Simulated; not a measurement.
# Sc on Re(0001): change of the work function, part 3 of 4

How does one ordered layer of Sc (hcp site) change the work function of Re(0001), and what dipole does each adsorbate carry?

Plane-wave DFT, r2SCAN, built-in PAW.

So far, work function, upper face (eV): step 2 (the clean slab) 4.99; step 3 (17 atoms, coverage 0.25 ML, cell 2x2) 2.19.

## Step 5: The slab at 0.25 ML, atoms frozen

This step: plane-wave DFT, r2SCAN, built-in PAW.

To see where the charge goes, the covered slab, the bare substrate and the adsorbate layer are each run at the same frozen positions and on the same grid.

File input.yaml:

```yaml
crystal:
  lattice:
    - [5.5199999999, 0.0, 0.0]
    - [2.76, 4.7804602288, 0.0]
    - [0.0, 0.0, 27.5882474677]
  atoms:
    - { symbol: Re, position: [0.3333333333, 0.3333333333, 0.3262258688] }
    - { symbol: Re, position: [0.0, 0.0, 0.4070102682] }
    - { symbol: Re, position: [0.3333333333, 0.3333333333, 0.4908539885] }
    - { symbol: Re, position: [0.0, 0.0, 0.5685756465] }
    - { symbol: Re, position: [0.3333333333, 0.8333333333, 0.3262258688] }
    - { symbol: Re, position: [0.0, 0.5, 0.4070102682] }
    - { symbol: Re, position: [0.3304469979, 0.834776501, 0.490073837] }
    - { symbol: Re, position: [-0.0073706628, 0.5036853314, 0.5665361358] }
    - { symbol: Re, position: [0.8333333333, 0.3333333333, 0.3262258688] }
    - { symbol: Re, position: [0.5, 0.0, 0.4070102682] }
    - { symbol: Re, position: [0.834776501, 0.3304469979, 0.490073837] }
    - { symbol: Re, position: [0.5036853314, -0.0073706628, 0.5665361358] }
    - { symbol: Re, position: [0.8333333333, 0.8333333333, 0.3262258688] }
    - { symbol: Re, position: [0.5, 0.5, 0.4070102682] }
    - { symbol: Re, position: [0.834776501, 0.834776501, 0.490073837] }
    - { symbol: Re, position: [0.5036853314, 0.5036853314, 0.5665361358] }
    - { symbol: Sc, position: [0.3333333333, 0.3333333333, 0.6423908445] }
kpoints:
  mp_grid: { grid: [6, 6, 1] }
hamiltonian:
  xc: r2scan
scf:
  occupations: { method: fermi_dirac, width: 0.1 }
  convergence: { dr2_threshold: 1.0e-08 }
efield:
  axis: 3
  dipole_correction: true
  ramp_position: 0.97
  ramp_width: 0.06
output:
  write_potential: true
  write_density: true
  volumetric_format: npy
```

Command:

```
dft run input.yaml --threads 4 --pin off --max-ram 12288MiB --backend cpu --events-out ev --progress --plain --runs-dir out
```

Numbers of over 12 decimals in the logs are rounded to 6 here.

Log:

```text
[...]
Crystal: 17 atoms, lattice volume = 728.003 Å³
Basis set: ecut = 500 eV, 18359 PW (Γ), exchange–correlation on 180×180×864 points (64 copies of the dense FFT grid, shifted against one another)
Bands: 151, of which v1, the nominal top of the filled ones, is band 126 counted from 1 (125 counted from 0)
Symmetry: 6 space group operations
[...]
k-points: 7 of 36 (time reversal used)
[...]
SCF iter   1: F=—  HF=-176224.566184 eV  |F-HF|=—  |Δ(HF+E_count)|=         —  Δρ=1.02e-2  dr2=2.23e0  dr2_τ=1.30e0  ethr=1.77e-3  p=0.384 e·Å  D=9.55e-2 V/Å  ΔV_dip=-2.63 eV  dr2_dipole=4.18e-1  V_vac-E_F(+/−)=2.57/5.20 eV  ⟨swp⟩=9.1  Hψ=5254  notcnv=0
[...]
SCF iter  11: F=-176224.761255 eV  HF=-176224.761255 eV  |F-HF|=2.50e-9  |Δ(HF+E_count)|=   1.87e-8  Δρ=6.44e-7  dr2=8.88e-9  dr2_τ=5.21e-10  ethr=3.98e-12  p=0.430 e·Å  D=1.07e-1 V/Å  ΔV_dip=-2.95 eV  dr2_dipole=1.45e-9  V_vac-E_F(+/−)=2.19/5.14 eV  ⟨swp⟩=9.4  Hψ=3921  notcnv=0
SCF 1 converged in 11 iterations: F = -176224.761255 eV  dr2 = 8.88e-9
[...]
SCF converged after 11 iterations
Free energy (F): -176224.761255 eV
[...]
Internal energy: -176224.356850 eV  (E = F + TS)
E sigma→0 (E₀):  -176224.559053 eV
Entropy (-TS):   -0.404405 eV (-23.789 meV/atom)
Fermi energy:    5.779250 eV
Dipole field:    D = 0.106956 V/Å  (p = 0.430305 e·Å, saw-weighted, corrected)
Work function:   Φ+ = 2.1878 eV   Φ− = 5.1385 eV
[...]
--- Band table (eV; the first three rows and the last of 7) ---
  k-point 0: bands = [... 122 lower, 5.9394, 6.1153, 6.4313, 6.4313, 6.7233, 6.8761, 6.8761, 7.3419, ... 21 higher]
  k-point 1: bands = [... 122 lower, 5.6665, 5.7399, 6.2656, 6.2897, 6.5353, 6.6062, 6.6083, 6.6565, ... 21 higher]
  k-point 2: bands = [... 122 lower, 5.2688, 5.3067, 5.3582, 5.5039, 5.6511, 6.0174, 6.1609, 6.2973, ... 21 higher]
  k-point 6: bands = [... 122 lower, 5.4458, 5.5539, 5.5908, 5.6154, 5.6686, 6.0585, 6.1798, 6.2158, ... 21 higher]
```

Run time: 65 s. Hardware: 4 threads of Arm Neoverse V2, shared host; peak memory 4.3 GiB.

This step gave:

```
work function, lower face      : 5.139 eV
dipole along the normal        : 0.4303 e·Å
step between the vacuum levels : -2.951 eV
```

The work function of the upper face is 2.19 eV.

## Step 6: The substrate of the 0.25 ML cell alone

System of this step: Sc/Re(0001), substrate alone, atoms held. The cell holds 16 atoms: 16 Re. Its edges and angles: a = 5.520 Å, b = 5.520 Å, c = 27.588 Å, α = 90.0°, β = 90.0°, γ = 60.0°. Vacuum lies along c.

The second part, atoms unmoved.

input.yaml: that of step 5 with these lines changed.

```diff
@@ -22,3 +22,2 @@
     - { symbol: Re, position: [0.5036853314, 0.5036853314, 0.5665361358] }
-    - { symbol: Sc, position: [0.3333333333, 0.3333333333, 0.6423908445] }
 kpoints:
```

Log:

```text
[...]
Crystal: 16 atoms, lattice volume = 728.003 Å³
Basis set: ecut = 500 eV, 18359 PW (Γ), exchange–correlation on 180×180×864 points (64 copies of the dense FFT grid, shifted against one another)
Bands: 144, of which v1, the nominal top of the filled ones, is band 120 counted from 1 (119 counted from 0)
Symmetry: 6 space group operations
[...]
k-points: 7 of 36 (time reversal used)
[...]
SCF iter   1: F=—  HF=-174083.438447 eV  |F-HF|=—  |Δ(HF+E_count)|=         —  Δρ=7.70e-3  dr2=1.72e0  dr2_τ=1.22e0  ethr=1.77e-3  p=0.025 e·Å  D=6.25e-3 V/Å  ΔV_dip=-0.17 eV  dr2_dipole=1.22e-1  V_vac-E_F(+/−)=5.19/5.36 eV  ⟨swp⟩=9.9  Hψ=5193  notcnv=0
[...]
SCF iter  10: F=-174083.641352 eV  HF=-174083.641352 eV  |F-HF|=3.70e-9  |Δ(HF+E_count)|=   6.96e-9  Δρ=4.41e-7  dr2=2.55e-9  dr2_τ=2.61e-10  ethr=4.17e-12  p=0.022 e·Å  D=5.50e-3 V/Å  ΔV_dip=-0.15 eV  dr2_dipole=4.10e-12  V_vac-E_F(+/−)=5.04/5.19 eV  ⟨swp⟩=10.1  Hψ=2940  notcnv=0
SCF 1 converged in 10 iterations: F = -174083.641352 eV  dr2 = 2.55e-9
[...]
SCF converged after 10 iterations
Free energy (F): -174083.641352 eV
[...]
Internal energy: -174083.232526 eV  (E = F + TS)
E sigma→0 (E₀):  -174083.436939 eV
Entropy (-TS):   -0.408826 eV (-25.552 meV/atom)
Fermi energy:    4.298773 eV
Dipole field:    D = 0.005501 V/Å  (p = 0.022133 e·Å, saw-weighted, corrected)
Work function:   Φ+ = 5.0413 eV   Φ− = 5.1931 eV
[...]
--- Band table (eV; the first three rows and the last of 7) ---
  k-point 0: bands = [... 116 lower, 4.9330, 5.0997, 5.0997, 5.1156, 5.2534, 5.2534, 6.2527, 6.2527, ... 20 higher]
  k-point 1: bands = [... 116 lower, 4.3150, 4.5840, 4.6468, 4.6538, 5.1225, 5.1641, 5.3350, 5.3482, ... 20 higher]
  k-point 2: bands = [... 116 lower, 3.8621, 3.9108, 3.9447, 3.9563, 4.0178, 4.1475, 4.2506, 5.0790, ... 20 higher]
  k-point 6: bands = [... 116 lower, 4.0095, 4.0353, 4.0542, 4.1904, 4.6203, 4.6238, 4.6554, 5.1227, ... 20 higher]
```

Wall time 54 s (4 threads); peak memory 4.1 GiB.

This step gave:

```yaml
energy_at_zero_smearing: -174083.4369 eV
work_function_upper_face: 5.041 eV
work_function_lower_face: 5.193 eV
dipole_along_the_normal: 0.02213 e·Å
step_between_the_vacuum_levels: -0.1518 eV
```

The work function of the upper face is 5.04 eV.

## Step 7: The adsorbate layer of the 0.25 ML cell alone

System of this step: Sc/Re(0001), adsorbate layer alone, atoms held. The cell holds 1 atom: 1 Sc. Its edges and angles: a = 5.520 Å, b = 5.520 Å, c = 27.588 Å, α = 90.0°, β = 90.0°, γ = 60.0°. Vacuum lies along c.

The third part; a free layer of atoms may carry a moment, so spin is on.

input.yaml, the sections that differ from step 6:

```yaml
crystal:
  lattice:
    - [5.5199999999, 0.0, 0.0]
    - [2.76, 4.7804602288, 0.0]
    - [0.0, 0.0, 27.5882474677]
  atoms:
    - { symbol: Sc, position: [0.3333333333, 0.3333333333, 0.6423908445], spin: 1.0 }
magnetization:
  spin_polarized: true
# kpoints, hamiltonian, scf, efield, output: as in step 6
```

Log:

```text
[...]
Crystal: 1 atoms, lattice volume = 728.003 Å³
Basis set: ecut = 500 eV, 18359 PW (Γ), exchange–correlation on 180×180×864 points (64 copies of the dense FFT grid, shifted against one another)
Bands: 10, of which v1, the nominal top of the filled ones, is band 6 counted from 1 (5 counted from 0)
Symmetry: 12 space group operations
k-points: 7 of 36
[...]
Starting moments: Σ|m| = 1 μB on 1 of 1 site
[...]
SCF iter   1: F=—  HF=-2136.345828 eV  |F-HF|=—  |Δ(HF+E_count)|=         —  Δρ=8.93e-4 (↑8.93e-4 ↓7.93e-4)  dr2=3.13e-2  dr2_τ=3.81e-4  dr2_m=4.67e-4  M=1.033 μB ∫|m|=1.033 μB  β_m=1.00  ethr=2.76e-4  p=0.000 e·Å  D=1.57e-9 V/Å  ΔV_dip=-0.00 eV  dr2_dipole=1.11e-11  V_vac-E_F(+/−)=3.38/3.38 eV  ⟨swp⟩=1.0  Hψ=2357  notcnv=0
[...]
automatic band count: the SCF goes on with 14 bands, as 10 were too few: the levels above may hold too much charge
[...]
SCF iter   2: F=—  HF=-2136.764040 eV  |F-HF|=—  |Δ(HF+E_count)|=         —  Δρ=7.95e-3 (↑7.95e-3 ↓6.62e-4)  dr2=1.76e-1  dr2_τ=6.49e-3  dr2_m=1.06e-1  M=1.080 μB ∫|m|=1.088 μB  β_m=1.00  ethr=2.76e-4  p=-0.000 e·Å  D=-6.19e-7 V/Å  ΔV_dip=0.00 eV  dr2_dipole=8.64e-10  V_vac-E_F(+/−)=3.48/3.48 eV  ⟨swp⟩=2.6  Hψ=328  notcnv=0
[...]
SCF iter  16: F=-2136.720150 eV  HF=-2136.720150 eV  |F-HF|=9.56e-9  |Δ(HF+E_count)|=   1.11e-7  Δρ=4.49e-7 (↑4.49e-7 ↓2.81e-7)  dr2=2.19e-9  dr2_τ=4.91e-11  dr2_m=3.62e-10  M=1.457 μB ∫|m|=1.505 μB  ethr=4.15e-11  p=0.000 e·Å  D=8.89e-8 V/Å  ΔV_dip=-0.00 eV  dr2_dipole=2.65e-15  V_vac-E_F(+/−)=3.38/3.38 eV  ⟨swp⟩=4.8  Hψ=1214  notcnv=0
SCF 1 converged in 16 iterations: F = -2136.720150 eV  dr2 = 2.19e-9
[...]
Bands: 14, of which v1, the nominal top of the filled ones, is band 6 counted from 1 (5 counted from 0)
Symmetry: 4 space group operations
k-points: 13 of 36
[...]
Starting moments: Σ|m| = 1 μB on 1 of 1 site; this step starts from the density that it was given
[...]
SCF iter  11: F=-2136.794454 eV  HF=-2136.794454 eV  |F-HF|=7.55e-11  |Δ(HF+E_count)|=  7.28e-12  Δρ=3.78e-7 (↑3.78e-7 ↓2.88e-7)  dr2=2.67e-9  dr2_τ=6.27e-11  dr2_m=1.10e-10  M=1.034 μB ∫|m|=1.740 μB  ethr=2.41e-11  p=-0.000 e·Å  D=-5.41e-7 V/Å  ΔV_dip=0.00 eV  dr2_dipole=4.52e-12  V_vac-E_F(+/−)=3.23/3.23 eV  ⟨swp⟩=1.0  Hψ=1136  notcnv=0
SCF 2 converged in 11 iterations: F = -2136.794454 eV  dr2 = 2.67e-9
[...]
SCF iter   1: F=-2136.794454 eV  HF=-2136.794454 eV  |F-HF|=8.14e-11  |Δ(HF+E_count)|=         —  Δρ=3.77e-7 (↑3.77e-7 ↓2.88e-7)  dr2=2.66e-9  dr2_τ=6.27e-11  dr2_m=1.10e-10  M=1.034 μB ∫|m|=1.740 μB  β_m=1.20  ethr=2.42e-11  p=-0.000 e·Å  D=-5.41e-7 V/Å  ΔV_dip=0.00 eV  dr2_dipole=4.52e-12  V_vac-E_F(+/−)=3.23/3.23 eV  ⟨swp⟩=2.8  Hψ=1999  notcnv=0
[...]
spin=Collinear: Resta preconditioning applied to the charge; magnetization (m = ρ↑ − ρ↓) channel mixes plain (no charge-response kernel on spin).
SCF iter   2: F=-2136.794454 eV  HF=-2136.794454 eV  |F-HF|=4.14e-10  |Δ(HF+E_count)|=   2.64e-9  Δρ=2.33e-7 (↑1.03e-7 ↓2.33e-7)  dr2=6.20e-10  dr2_τ=1.19e-11  dr2_m=7.41e-11  M=1.034 μB ∫|m|=1.740 μB  ethr=2.42e-11  p=-0.000 e·Å  D=-2.62e-7 V/Å  ΔV_dip=0.00 eV  dr2_dipole=1.12e-12  V_vac-E_F(+/−)=3.23/3.23 eV  ⟨swp⟩=5.8  Hψ=1206  notcnv=0
SCF 3 converged in 2 iterations: F = -2136.794454 eV  dr2 = 6.20e-10
Symmetry: 2 space group operations
k-points: 13 of 36 (time reversal used)
[...]
SCF iter   4: F=-2136.794453 eV  HF=-2136.794453 eV  |F-HF|=2.32e-8  |Δ(HF+E_count)|=   1.80e-5  Δρ=1.43e-6 (↑1.43e-6 ↓5.94e-7)  dr2=1.22e-8  dr2_τ=7.84e-10  dr2_m=3.13e-9  M=1.034 μB ∫|m|=1.740 μB  ethr=2.91e-9  p=0.000 e·Å  D=4.34e-7 V/Å  ΔV_dip=-0.00 eV  dr2_dipole=7.56e-14  V_vac-E_F(+/−)=3.23/3.23 eV  ⟨swp⟩=1.0  Hψ=1106  notcnv=0
an SCF along what the orbitals of the run's state read of its open shells (or to have them read: on a GPU, or by another smearing), with 10 of the crystal's symmetry operations given up (13 k-points in place of 7), reached no lower state that the run goes on to. This is no proof of a minimum
[...]
SCF iter   4: F=-2136.794219 eV  HF=-2136.794239 eV  |F-HF|=1.96e-5  |Δ(HF+E_count)|=   3.73e-4  Δρ=4.90e-5 (↑4.90e-5 ↓2.66e-5)  dr2=2.68e-5  dr2_τ=1.06e-6  dr2_m=1.65e-6  M=1.035 μB ∫|m|=1.742 μB  ethr=6.38e-7  p=0.000 e·Å  D=4.94e-8 V/Å  ΔV_dip=-0.00 eV  dr2_dipole=6.96e-11  V_vac-E_F(+/−)=3.23/3.23 eV  ⟨swp⟩=1.0  Hψ=1179  notcnv=0
[...]
SCF converged after 2 iterations
Magnetization: 1.0342 μB (6.0171 up, 4.9829 down)
Absolute magnetization: 1.7508 μB (∫|ρ↑−ρ↓|, with the PAW one-centre terms)
[...]
Per-site moments (μB) at R_I (Å): [(1.045517, 2.277000)]
Free energy (F): -2136.794454 eV
[...]
Internal energy: -2136.773672 eV  (E = F + TS)
E sigma→0 (E₀):  -2136.784063 eV
Entropy (-TS):   -0.020782 eV (-20.782 meV/atom)
Fermi energy:    -2.681757 eV
Dipole field:    D = 0.000000 V/Å  (p = 0.000002 e·Å, saw-weighted, corrected)
Work function:   Φ+ = 3.2301 eV   Φ− = 3.2301 eV
[...]
--- Band table (eV; the first three rows and the last of 26) ---
  k-point 0 ↑: bands = [... 2 lower, -33.7394, -33.7370, -4.5603, -3.4446, -2.2209, -2.1577, -1.9984, -1.6460, ... 4 higher]
  k-point 1 ↑: bands = [... 2 lower, -33.7395, -33.7370, -4.3634, -3.4314, -2.2591, -2.1030, -2.0075, -1.6816, ... 4 higher]
  k-point 2 ↑: bands = [... 2 lower, -33.7397, -33.7369, -3.8307, -3.3647, -2.3296, -2.0257, -1.9810, -1.7123, ... 4 higher]
  k-point 12 ↓: bands = [... 2 lower, -32.6573, -32.6238, -2.9813, -2.1368, -1.8729, -1.7548, -1.3162, -1.1929, ... 4 higher]
```

Wall time 11 min (4 threads); peak memory 2.6 GiB.

Numbers from this step:

- energy at zero smearing: -2136.7841 eV
- total moment: 1.034 μB
- site moments: 1.046 μB
- dipole along the normal: 1.95e-6 e·Å

Site moment by atom:

| atom | site moment (μB) |
| --- | --- |
| Sc1 | 1.05 |

The free layer carries a moment of 1.0 μB a cell.

## Step 8: Where the charge went at 0.25 ML

This step: plane-wave DFT, r2SCAN, built-in PAW; density difference on adsorption.

The densities of the parts are taken from that of the whole and averaged over planes; the first moment of what is left gives the step in the potential.

This step gave:

```yaml
largest_charge_moved: 0.01260 e/Å²
potential_step_from_the_moved_charge: -2.798 eV
```

The electron density difference oscillates, so the rows of the table below give means over windows of 1 Å about each position, cut where the curve ends. Its maxima inside the range that stand out by 2 % of the span (Å: e/Å³): 9.1: 7.1e-4, 10.6: 3.3e-4, 12.6: 3.7e-4, 13.7: 0.00281, 14.9: 0.00186, 15.7: -0.00274, 16.7: 0.0260, 18.1: 0.00431. Its minima: 9.6: -7.6e-4, 11.2: -6.2e-4, 13.2: -0.00130, 14.3: -0.00329, 15.5: -0.00561, 16.0: -0.0131, 17.8: -0.0128, 18.8: -0.00822.

Planar mean, whole system less its parts. Electron density difference against z; means over each step:

| z (Å) | electron density difference (e/Å³) |
| --- | --- |
| 4 | -2.2e-7 |
| 5 | -2.8e-6 |
| 6 | -2.7e-5 |
| 7 | -1.2e-4 |
| 8 | 9.9e-5 |
| 9 | 2.9e-4 |
| 10 | -1.9e-4 |
| 11 | -1.2e-4 |
| 12 | 2.1e-4 |
| 13 | -5.6e-5 |
| 14 | -7.5e-4 |
| 15 | -0.00149 |
| 16 | -0.00344 |
| 17 | 0.0182 |
| 18 | -0.00361 |
| 19 | -0.00680 |
| 20 | -0.00197 |
| 21 | -1.9e-4 |
| 22 | 1.1e-6 |
| 23 | 4.4e-6 |
| 24 | 1.2e-6 |

Planar mean, whole system less its parts. Electrons moved below z against z:

| z (Å) | electrons moved below z (e/Å²) |
| --- | --- |
| 5 | -1.0e-6 |
| 6 | -1.2e-5 |
| 7 | -8.6e-5 |
| 8 | -1.8e-4 |
| 9 | 1.3e-4 |
| 10 | -5.1e-5 |
| 11 | 1.3e-4 |
| 12 | 1.1e-5 |
| 13 | 1.2e-4 |
| 14 | 6.2e-4 |
| 15 | -7.8e-4 |
| 16 | -0.00615 |
| 17 | 0.00751 |
| 18 | 0.00880 |
| 19 | 0.00468 |
| 20 | 6.0e-4 |
| 21 | 1.8e-5 |
| 22 | -9.0e-6 |
| 23 | -2.9e-6 |
| 24 | -7.2e-7 |

[end of part 3 of 4]

[Logs are printed without paths, hosts, clocks, repeated set-up lines and the standing remarks that a program may print on its own settings, such as how far it seeks lower states.]

[Hosts, paths, dates, database ids (printed as entryN), source tags and the programs' standing remarks are cut or masked in the printed files.]

[Maps of the electrostatic potential energy from the program leave out the sawtooth potential of an applied field or a dipole correction, so their vacuum need not be flat; planar profiles and work functions include it.]
